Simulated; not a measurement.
Records of electronic-structure calculations.

```xyz
3
Lattice="3.743 0.000 0.000 -1.871 3.241 0.000 0.000 0.000 35.072" Properties=species:S:1:pos:R:3 subject="The 1T-PdSTe monolayer under a gate" method="plane-wave DFT, PBE-D3(BJ), built-in PAW (and 1 further level or step)" program="unnamed code" settings_of_one_run="cutoff 420 eV, 42×42×1 k-mesh, Fermi-Dirac occupations, smearing width 0.02585 eV, 1 layers, stack 1T-PdSTe monolayer, gates one, above, added electrons 0, PAW set soft 2, distance from the layer to a gate 6 Å" cost="10 runs, 13 min in all on 4 threads of Arm Neoverse V1, shared host (the runs of this entry)" notes="The program’s warnings: xc potential rough in thin density. Spin-orbit coupling is left out, which matters for the bands of elements this heavy." gap_with_uncharged_gates="0.295 eV" gate_voltage_at_6x1e13_holes_per_cm2="-5.69 V" fermi_level_shift_at_6x1e13_holes_per_cm2="-0.23 eV" gate_voltage_at_6x1e13_electrons_per_cm2="+5.53 V" fermi_level_shift_at_6x1e13_electrons_per_cm2="+0.20 eV" total_capacitance_near_4x1e13_holes_per_cm2="1.72 µF/cm²" mean_quantum_capacitance_near_4x1e13_holes_per_cm2="99 µF/cm²"
Te    1.871    1.080   16.200
Pd    0.000    0.000   17.682
S     0.000    2.161   18.872
```

[Logs are printed without paths, hosts, clocks, repeated set-up lines and the standing remarks that a program may print on its own settings, such as how far it seeks lower states.]

[Hosts, paths, dates, database ids (printed as entryN), source tags and the programs' standing remarks are cut or masked in the printed files.]

[Maps of the electrostatic potential energy from the program leave out the sawtooth potential of an applied field or a dipole correction, so their vacuum need not be flat; planar profiles and work functions include it.]
